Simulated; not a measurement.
## Ag(100) / 1 layer Ir(100) / Ag(100): resistance against film thickness

How does the resistance across the layers grow with the film in Ag(100) / 1 layer Ir(100) / Ag(100)?

Method: plane-wave DFT, PBE, PAW files; ballistic transport by layer matching (Landauer), zero bias.

Most raw output is cut from this account.

## Step 1: The starting structure

The cell holds 9 atoms: 8 Ag and 1 Ir. Its edges and angles: a = 2.889 Å, b = 2.889 Å, c = 18.155 Å, α = 85.4°, β = 85.4°, γ = 90.0°. It derives from Ag and Ir. Regions: lead, 8 atoms (8 Ag); films, 1 atom (1 Ir). The structure is stacked along c, and the current runs across the ab planes.

Coordinates:

```cif
data_structure
_symmetry_space_group_name_H-M 'P 1'
_symmetry_Int_Tables_number 1
_cell_length_a 2.8894
_cell_length_b 2.8894
_cell_length_c 18.1549
_cell_angle_alpha 85.436
_cell_angle_beta 85.436
_cell_angle_gamma 90.000
_cell_volume 150.60
loop_
_atom_site_label
_atom_site_type_symbol
_atom_site_fract_x
_atom_site_fract_y
_atom_site_fract_z
_atom_site_occupancy
Ag1 Ag 0.97169 0.97169 0.05663 1
Ag2 Ag 0.41506 0.41506 0.16988 1
Ag3 Ag 0.85843 0.85843 0.28314 1
Ag4 Ag 0.30180 0.30180 0.39640 1
Ir5 Ir 0.75000 0.75000 0.50000 1
Ag6 Ag 0.19820 0.19820 0.60360 1
Ag7 Ag 0.64157 0.64157 0.71686 1
Ag8 Ag 0.08494 0.08494 0.83012 1
Ag9 Ag 0.52831 0.52831 0.94337 1
```

## Step 2: With 1 layer

The film is laid into the lead at the lead's in-plane lattice, and the cell closes on the lead's own image. The mesh across the current, 26×26, is finer than the density's, because channels open and close sharply across the zone. Energies from -1 to 1 eV in steps of 0.036 eV cover the slope of the Fermi function at 300 K, so the program can form a conductance.

The input, input.yaml:

```yaml
crystal:
  lattice:
    - [2.8893797293, 0.0, 0.0]
    - [0.0, 2.8893797293, 0.0]
    - [1.4446898646, 1.4446898646, 18.0396093336]
  atoms:
    - { symbol: Ag, position: [0.9716859168, 0.9716859168, 0.0566281664] }
    - { symbol: Ag, position: [0.4150577503, 0.4150577503, 0.1698844993] }
    - { symbol: Ag, position: [0.8584295839, 0.8584295839, 0.2831408322] }
    - { symbol: Ag, position: [0.3018014174, 0.3018014174, 0.3963971651] }
    - { symbol: Ir, position: [0.75, 0.75, 0.5] }
    - { symbol: Ag, position: [0.1981985826, 0.1981985826, 0.6036028349] }
    - { symbol: Ag, position: [0.6415704161, 0.6415704161, 0.7168591678] }
    - { symbol: Ag, position: [0.0849422497, 0.0849422497, 0.8301155007] }
    - { symbol: Ag, position: [0.5283140832, 0.5283140832, 0.9433718336] }
kpoints:
  mp_grid: { grid: [13, 13, 2] }
hamiltonian:
  xc: pbe
scf:
  occupations: { method: fermi_dirac, width: 0.1 }
output:
  transmission: { leads: [[0, 1]], kmesh: [26, 26], e_range: [-1.0, 1.0], de: 0.036 }
  write_potential: true
  write_density: true
  volumetric_format: npy
  elf: true
```

Run with:

```sh
> dft run input.yaml --threads 4 --pin off --max-ram 8192MiB --backend cpu --events-out ev --progress --plain --runs-dir out
```

Elapsed: 2.9 min, on 4 threads of Arm Neoverse V2, shared host; peak memory 1.2 GiB; 11 min of CPU time.

Numbers from this step:

| Item | Value |
| --- | --- |
| free energy | -72658.4387 eV |
| energy at zero smearing | -72658.3581 eV |
| Fermi energy | 18.06 eV |
| cell area | 8.349 Å² |
| step of the lead's potential | 16.8 meV |
| ballistic conductance of the lead | 8.57e14 S/m² |
| estimated errors of the lead's conductance | 0, 4.6, 0.7 % (band edges, k-mesh, distance from neutral) |
| lead conductance per cell | 0.9235 G₀ |
| conductance of the junction | 4.73e14 S/m² |
| junction conductance per cell | 0.5098 G₀ |
| estimated errors of the junction's conductance | 0.3, 0, 7.3, 11.1, 4.5 % (energy step, band edges, k-mesh, leads' steps, distance from neutral) |
| area resistance that the stack adds (contact term taken off, spin by spin) | 0.9468 fΩ m² |

Per spin. The transmission, zone mean by energy, zero at the Fermi level:

```tsv
energy (eV)	transmission, zone mean
-1.000	0.466
-0.964	0.453
-0.892	0.456
-0.856	0.451
-0.784	0.453
-0.748	0.442
-0.676	0.464
-0.640	0.458
-0.568	0.442
-0.532	0.433
-0.460	0.416
-0.424	0.404
-0.352	0.477
-0.316	0.488
-0.244	0.485
-0.208	0.479
-0.136	0.471
-0.100	0.476
-0.028	0.487
0.008	0.509
0.080	0.578
0.116	0.617
0.188	0.669
0.224	0.676
0.296	0.695
0.332	0.707
0.404	0.713
0.440	0.720
0.512	0.735
0.548	0.745
0.620	0.762
0.656	0.766
0.728	0.785
0.764	0.790
0.836	0.798
0.872	0.800
0.944	0.800
0.980	0.798
```

Per spin. Table of open channels, zone mean, lead by energy, zero at the Fermi level:

energy (eV), open channels, zone mean, lead and a bar from the least value:
```
   -1.000      0.800 
   -0.892      0.818 ###
   -0.820      0.818 ###
   -0.712      0.842 #######
   -0.640      0.842 #######
   -0.532      0.883 #############
   -0.424      0.889 ##############
   -0.352      0.877 ############
   -0.244      0.913 ##################
   -0.136      0.925 ####################
   -0.064      0.913 ##################
    0.008      0.925 ####################
    0.044      0.936 ######################
    0.116      0.936 ######################
    0.224      0.960 #########################
    0.332      0.960 #########################
    0.404      0.936 ######################
    0.512      0.960 #########################
    0.620      0.960 #########################
    0.692      0.948 #######################
    0.800      0.960 #########################
    0.872      0.960 #########################
    0.980      0.990 ##############################
```

Transmission over k1 and k2. At 0.0080 eV from the Fermi level.

Ten even steps from '_' (0.00) to '@' (1.00):
```
____________________..--__@@__--..__________________
______**::____________@@..@@..@@____________::**____
____**@@__::::::--##**__::@@::__**##--::::::__@@**__
____::__@@@@@@%%%%**==....@@....==**%%%%@@@@@@__::__
______::@@%%%%%%%%##++--__@@__--++##%%%%%%%%@@::____
______::@@%%%%@@@@%%%%****@@****%%%%@@@@%%%%@@::____
______::%%%%@@@@@@@@@@@@@@@@@@@@@@@@@@@@@@%%%%::____
--____--%%%%@@@@@@@@@@@@@@@@@@@@@@@@@@@@@@%%%%--____
**____##**##%%@@@@@@%%__##@@##__%%@@@@@@%%##**##____
##..__**==++%%@@@@%%__**%%@@%%**__%%@@@@%%++==**__..
__--@@__..--**@@@@__**%%%%@@%%%%**__@@@@**--..__@@--
____..::..__**@@@@##%%%%@@@@@@%%%%##@@@@**__..::..__
__@@@@@@@@@@@@@@@@@@@@@@@@@@@@@@@@@@@@@@@@@@@@@@@@@@
____..::..__**@@@@##%%%%@@@@@@%%%%##@@@@**__..::..__
__--@@__..--**@@@@__**%%%%@@%%%%**__@@@@**--..__@@--
##..__**==++%%@@@@%%__**%%@@%%**__%%@@@@%%++==**__..
**____##**##%%@@@@@@%%__##@@##__%%@@@@@@%%##**##____
--____--%%%%@@@@@@@@@@@@@@@@@@@@@@@@@@@@@@%%%%--____
______::%%%%@@@@@@@@@@@@@@@@@@@@@@@@@@@@@@%%%%::____
______::@@%%%%@@@@%%%%****@@****%%%%@@@@%%%%@@::____
______::@@%%%%%%%%##++--__@@__--++##%%%%%%%%@@::____
____::__@@@@@@%%%%**==....@@....==**%%%%@@@@@@__::__
____**@@__::::::--##**__::@@::__**##--::::::__@@**__
______**::____________@@..@@..@@____________::**____
____________________..--__@@__--..__________________
________________--**##__________##**--______________
```
Columns: k1 (b1) from -0.5 to 0.462; rows upwards: k2 (b2) from -0.5 to 0.462.

Open channels over k1 and k2. At 0.0080 eV from the Fermi level.

Ten even steps from '_' (0.00) to '@' (2.00):
```
________++++++++++++++++++++++++++++++++++++++______
______++++++++++++++++++++++++++++++++++++++++++____
____++++++++++++++++++++++++++++++++++++++++++++++__
__++++++++++++++++++++++++++++++++++++++++++++++++++
__++++++++++++++++++++++++++++++++++++++++++++++++++
__++++++++++++++++++++++++++++++++++++++++++++++++++
__++++++++++++++++++++++++++++++++++++++++++++++++++
@@++++++++++++++++++++++++++++++++++++++++++++++++++
@@++++++++++++++++++++++++++++++++++++++++++++++++++
@@++++++++++++++++++++++++++++++++++++++++++++++++++
__++++++++++++++++++++++++++++++++++++++++++++++++++
__++++++++++++++++++++++++++++++++++++++++++++++++++
__++++++++++++++++++++++++++++++++++++++++++++++++++
__++++++++++++++++++++++++++++++++++++++++++++++++++
__++++++++++++++++++++++++++++++++++++++++++++++++++
@@++++++++++++++++++++++++++++++++++++++++++++++++++
@@++++++++++++++++++++++++++++++++++++++++++++++++++
@@++++++++++++++++++++++++++++++++++++++++++++++++++
__++++++++++++++++++++++++++++++++++++++++++++++++++
__++++++++++++++++++++++++++++++++++++++++++++++++++
__++++++++++++++++++++++++++++++++++++++++++++++++++
__++++++++++++++++++++++++++++++++++++++++++++++++++
____++++++++++++++++++++++++++++++++++++++++++++++__
______++++++++++++++++++++++++++++++++++++++++++____
________++++++++++++++++++++++++++++++++++++++______
________________@@@@@@__________@@@@@@______________
```
Columns: k1 (b1) from -0.5 to 0.462; rows upwards: k2 (b2) from -0.5 to 0.462.

ELF in the ca plane at fractional y = 0.085, with atoms of Ag within 0.2 Å of it. It is the smooth field of the valence electrons, not physical close to the nuclei.

Values, 5 rows by 16 columns, each cell a mean:
```
0.44 0.43 0.17 0.19 0.45 0.22 0.18 0.27 0.27 0.24 0.20 0.17 0.23 0.47 0.19 0.17
0.23 0.24 0.18 0.17 0.32 0.19 0.19 0.27 0.28 0.19 0.18 0.17 0.19 0.19 0.18 0.17
0.18 0.18 0.23 0.20 0.17 0.19 0.36 0.23 0.23 0.31 0.22 0.17 0.19 0.21 0.18 0.18
0.26 0.23 0.20 0.19 0.17 0.21 0.46 0.21 0.20 0.56 0.34 0.16 0.27 0.52 0.19 0.17
0.47 0.42 0.17 0.17 0.31 0.19 0.28 0.23 0.22 0.49 0.32 0.16 0.32 0.70 0.22 0.17
```
Columns run along c (18.2 Å), rows up along a (2.9 Å). Atoms in or near the plane, at fractional coordinates: Ag at (0.83, 0.08).

Valence density in the ca plane at fractional y = 0.085, with atoms of Ag within 0.2 Å of it. It is the smooth field of the valence electrons, not physical close to the nuclei.

Ten steps, logarithmic in the rise over the least value, from '0' (0 e/Å³) to '9' (16 e/Å³), each cell a mean:
```
37985100002575210111233212442100002687510000
25763100002565210011233211111001001244210000
12331111111343211111233211110011100111100110
00110123211121113432122112321001100111000110
01110123320000024663111125663100001343100110
13431112210000025764100136885100003677410000
26763111111222114553111137986200014899620000
37985100002454212332111125774100004899620000
```
Columns run along c (18.2 Å), rows up along a (2.9 Å). Atoms in or near the plane, at fractional coordinates: Ag at (0.83, 0.08).

Electrostatic potential energy in the ca plane at fractional y = 0.085, with atoms of Ag within 0.2 Å of it. With pseudopotentials it is smooth inside the atoms' cores, unlike the true potential.

Values in eV, 5 rows by 16 columns, each cell a mean:
```
 -4  -4  20  17  -6  14  19  13  13  12  16  19  13  -7  17  20
 12  11  17  17   4  16  17  13  12  19  19  18  19  16  19  19
 19  19  12  15  18  16   0  16  17   4  14  19  18  14  19  18
 10  12  14  16  19  15  -8  16  18 -13   3  20   9 -10  17  19
 -6  -3  19  18   5  16   7  17  17  -9   4  21   5 -17  14  20
```
Columns run along c (18.2 Å; values clipped at the 3rd and 97th percentile), rows up along a (2.9 Å). Atoms in or near the plane, at fractional coordinates: Ag at (0.83, 0.08).

The lead's potential steps by 17 meV from period to period, small in itself. The program estimates the junction's conductance to 7.3 % from the k-mesh, 4.5 % from the leads' distance from neutral and 11 % from their steps.

By hand: 1/G − 1/G_lead = 1/0.4731 − 1/0.8571 = 0.947 fΩ m² with G in 10¹⁵ S/m².

## Step 3: With 3 layers, film layers 3

The stack now holds 3 film layers; the k-mesh follows the cell, and the energies span -0.27 to 0.27 eV.

System of this step: Ag(100) / 3 layers Ir(100) / Ag(100). The cell holds 11 atoms: 8 Ag and 3 Ir. Its edges and angles: a = 2.889 Å, b = 2.889 Å, c = 21.526 Å, α = 86.2°, β = 86.2°, γ = 90.0°. It derives from Ag and Ir. Regions: lead, 8 atoms (8 Ag); films, 3 atoms (3 Ir). The structure is stacked along c, and the current runs across the ab planes.

The input, input.yaml:

```yaml
crystal:
  lattice:
    - [2.8893797293, 0.0, 0.0]
    - [0.0, 2.8893797293, 0.0]
    - [1.4446898646, 1.4446898646, 21.4292280009]
  atoms:
    - { symbol: Ag, position: [0.9761645637, 0.9761645637, 0.0476708727] }
    - { symbol: Ag, position: [0.428493691, 0.428493691, 0.1430126181] }
    - { symbol: Ag, position: [0.8808228183, 0.8808228183, 0.2383543635] }
    - { symbol: Ag, position: [0.3331519456, 0.3331519456, 0.3336961089] }
    - { symbol: Ir, position: [0.7895443395, 0.7895443395, 0.420911321] }
    - { symbol: Ir, position: [0.25, 0.25, 0.5] }
    - { symbol: Ir, position: [0.7104556605, 0.7104556605, 0.579088679] }
    - { symbol: Ag, position: [0.1668480544, 0.1668480544, 0.6663038911] }
    - { symbol: Ag, position: [0.6191771817, 0.6191771817, 0.7616456365] }
    - { symbol: Ag, position: [0.071506309, 0.071506309, 0.8569873819] }
    - { symbol: Ag, position: [0.5238354363, 0.5238354363, 0.9523291273] }
kpoints:
  mp_grid: { grid: [13, 13, 2] }
hamiltonian:
  xc: pbe
scf:
  occupations: { method: fermi_dirac, width: 0.1 }
output:
  transmission:
    leads: [[0, 1]]
    kmesh: [26, 26]
    e_range: [-0.27, 0.27]
    de: 0.036
  write_potential: true
  write_density: true
  volumetric_format: npy
```

Run time: 96 s. Hardware: 4 threads; peak memory 1.6 GiB; 6 min of CPU time.

This step gave:

* free energy: -96529.0320 eV
* energy at zero smearing: -96528.9495 eV
* Fermi energy: 19.27 eV
* step of the lead's potential: 18.7 meV
* lead conductance per cell: 0.9232 G₀
* conductance of the junction: 5.33e14 S/m²
* junction conductance per cell: 0.5748 G₀
* estimated errors of the junction's conductance: 0.3, 0, 6.9, 7.5, 0.5 % (energy step, band edges, k-mesh, leads' steps, distance from neutral)
* area resistance that the stack adds (contact term taken off, spin by spin): 0.7075 fΩ m²

Per spin. The transmission, zone mean by energy, zero at the Fermi level:

```tsv
energy (eV)	transmission, zone mean
-0.270	0.523
-0.234	0.517
-0.198	0.546
-0.162	0.571
-0.126	0.581
-0.090	0.582
-0.054	0.579
-0.018	0.576
0.018	0.581
0.054	0.573
0.090	0.553
0.126	0.534
0.162	0.516
0.198	0.521
0.234	0.501
0.270	0.495
```

The conductance of the junction is 5.3e14 S/m², 13 % over the 4.7e14 S/m² of the last finished run, no more than the error estimates, leads' steps apart, of 7.3 and 6.9 % together.

## Step 4: With 5 layers, k-mesh 13×13×1, film layers 5

The stack now holds 5 film layers; the k-mesh follows the cell, and the energies span -0.27 to 0.27 eV.

System of this step: Ag(100) / 5 layers Ir(100) / Ag(100). The cell holds 13 atoms: 8 Ag and 5 Ir. Cell: a = 2.889 Å, b = 2.889 Å, c = 24.903 Å, α = 86.7°, β = 86.7°, γ = 90.0°. It derives from Ag and Ir. Regions: lead, 8 atoms (8 Ag); films, 5 atoms (5 Ir). The structure is stacked along c, and the current runs across the ab planes.

The input, input.yaml:

```yaml
crystal:
  lattice:
    - [2.8893797293, 0.0, 0.0]
    - [0.0, 2.8893797293, 0.0]
    - [1.4446898646, 1.4446898646, 24.8188466681]
  atoms:
    - { symbol: Ag, position: [0.9794198737, 0.9794198737, 0.0411602527] }
    - { symbol: Ag, position: [0.438259621, 0.438259621, 0.123480758] }
    - { symbol: Ag, position: [0.8970993683, 0.8970993683, 0.2058012634] }
    - { symbol: Ag, position: [0.3559391156, 0.3559391156, 0.2881217687] }
    - { symbol: Ir, position: [0.8182871914, 0.8182871914, 0.3634256171] }
    - { symbol: Ir, position: [0.2841435957, 0.2841435957, 0.4317128086] }
    - { symbol: Ir, position: [0.75, 0.75, 0.5] }
    - { symbol: Ir, position: [0.2158564043, 0.2158564043, 0.5682871914] }
    - { symbol: Ir, position: [0.6817128086, 0.6817128086, 0.6365743829] }
    - { symbol: Ag, position: [0.1440608844, 0.1440608844, 0.7118782313] }
    - { symbol: Ag, position: [0.6029006317, 0.6029006317, 0.7941987366] }
    - { symbol: Ag, position: [0.061740379, 0.061740379, 0.876519242] }
    - { symbol: Ag, position: [0.5205801263, 0.5205801263, 0.9588397473] }
kpoints:
  mp_grid: { grid: [13, 13, 1] }
hamiltonian:
  xc: pbe
scf:
  occupations: { method: fermi_dirac, width: 0.1 }
output:
  transmission:
    leads: [[0, 1]]
    kmesh: [26, 26]
    e_range: [-0.27, 0.27]
    de: 0.036
  write_potential: true
  write_density: true
  volumetric_format: npy
```

Run time: 1.7 min. Hardware: 4 threads; peak memory 1.4 GiB.

Numbers from this step:

- free energy: -120398.8847 eV
- energy at zero smearing: -120398.7416 eV
- Fermi energy: 20.17 eV
- step of the lead's potential: 13.6 meV
- lead conductance per cell: 0.9229 G₀
- conductance of the junction: 4.70e14 S/m²
- junction conductance per cell: 0.5064 G₀
- estimated errors of the junction's conductance: 0.2, 0, 8, 10.5, 1.3 % (energy step, band edges, k-mesh, leads' steps, distance from neutral)
- area resistance that the stack adds (contact term taken off, spin by spin): 0.9604 fΩ m²

Per spin. Table of transmission, zone mean by energy, zero at the Fermi level:

```tsv
energy (eV)	transmission, zone mean
-0.270	0.387
-0.234	0.396
-0.198	0.436
-0.162	0.466
-0.126	0.469
-0.090	0.493
-0.054	0.501
-0.018	0.505
0.018	0.506
0.054	0.527
0.090	0.523
0.126	0.502
0.162	0.496
0.198	0.495
0.234	0.475
0.270	0.458
```

The conductance of the junction is 4.7e14 S/m², 12 % under the 5.3e14 S/m² of the last finished run, no more than the error estimates, leads' steps apart, of 6.9 and 8 % together.

[end of part 1 of 2]

[Logs are printed without paths, hosts, clocks, repeated set-up lines and the standing remarks that a program may print on its own settings, such as how far it seeks lower states.]

[Hosts, paths, dates, database ids (printed as entryN), source tags and the programs' standing remarks are cut or masked in the printed files.]
